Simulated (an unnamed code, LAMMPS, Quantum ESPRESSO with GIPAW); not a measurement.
# B12K6O21: 11B MQMAS, from peak positions to sites

The model is a borate glass of 39 atoms, B12K6O21, relaxed by DFT; shifts by GIPAW (PBE, against BF3·OEt2), field gradients by PAW. The triple-quantum MAS spectrum is simulated at 16.4 T (224.1 MHz, spin 3/2), sheared, with both axes in ppm so that δ_F1 = δ_iso − (10/17) δ_QIS and the centre of gravity δ_F2 = δ_iso + δ_QIS.

```
ridge  atoms  δ_F1 (ppm)  δ_F2 (ppm)
    1      1       20.51       13.84
    2      1       15.68       10.87
    3      1       15.44       10.87
    4      1       14.45        9.96
    5      1       11.69        7.58
    6      1       10.75        6.89
    7      1       10.08        6.61
    8      1        9.54        5.66
    9      1        0.93       -0.03
   10      1       -0.53       -1.27
   11      1       -1.81       -1.83
   12      1       -2.54       -2.76
```

Q: What are the isotropic shift and the quadrupolar product behind each ridge?

δ_iso = (17 δ_F1 + 10 δ_F2) / 27 and δ_QIS = (17/27)(δ_F2 − δ_F1) = −25000 (P_Q/ν0)² ppm, with P_Q = |C_Q| (1 + η²/3)^½.

```
ridge  δ_iso (ppm)  P_Q (MHz)  surroundings in the model  mean bond (Å)  bridge angle (°)
    1         18.0       2.91                       B[3]          1.394               130
    2         13.9       2.47                       B[3]          1.377               134
    3         13.7       2.40                       B[3]          1.394               149
    4         12.8       2.38                       B[3]          1.388               138
    5         10.2       2.28                       B[3]          1.371               142
    6          9.3       2.21                       B[3]          1.387               147
    7          8.8       2.10                       B[3]          1.384               151
    8          8.1       2.21                       B[3]          1.389               155
    9          0.6       1.10                       B[4]          1.505               142
   10         -0.8       0.97                       B[4]          1.499               142
   11         -1.8       0.18                       B[4]          1.495               137
   12         -2.6       0.53                       B[4]          1.486               135
```

The last columns come from the model and can't be read from the spectrum alone. By surroundings the 11B shifts are B[3]: 8.1 to 18.0; B[4]: -2.6 to 0.6 ppm. Over the 8 sites of class B[3], δ_iso falls with the mean bridging angle, by 0.31 ppm for each degree (correlation -0.82; few points, so a rough guide). The shares of structural units belong to this one small cell, cooled at 50 K/ps, and are not those of a real glass; strain and the lack of motion tend to raise C_Q of tetrahedral and modifier sites. The response used a single k-point, (¼, ¼, ¼). In tests on three oxide cells of about 25 atoms that left errors of 1 to 3.5 ppm on Si and Al, under 1 ppm on B, Li and H and 5 to 12 ppm on O (r.m.s., against a shifted 2×2×2 mesh); other nuclei were not tested. Spans missed by up to 10 ppm on Si and Al and by tens of ppm on O, so none are given for anions. The reference line of 11B has a scatter of 0.19 ppm.

Measured cost of this study's runs, whether or not they are used above (PBE, K2B4O7, 39 atoms), on shared hosts:

| program | run | k-mesh | cutoff | hardware | wall time |
| --- | --- | --- | --- | --- | --- |
| unnamed code | SCF and fields at the nuclei | 2×2×2 | 420 eV | 4 threads of Arm Neoverse V1 | 23 s |

Each time is that of one step. Some steps read the files of earlier runs, which need not all be listed here.

[Logs are printed without paths, hosts, clocks, repeated set-up lines and the standing remarks that a program may print on its own settings, such as how far it seeks lower states.]

[Hosts, paths, dates, database ids (printed as entryN), source tags and the programs' standing remarks are cut or masked in the printed files.]

[Where a shifted k mesh is named, it is that of the shielding runs; field gradients and relaxations by the unnamed code can have run on the unshifted mesh.]

[This study's Quantum ESPRESSO runs used a patched development version (8.0dev).]
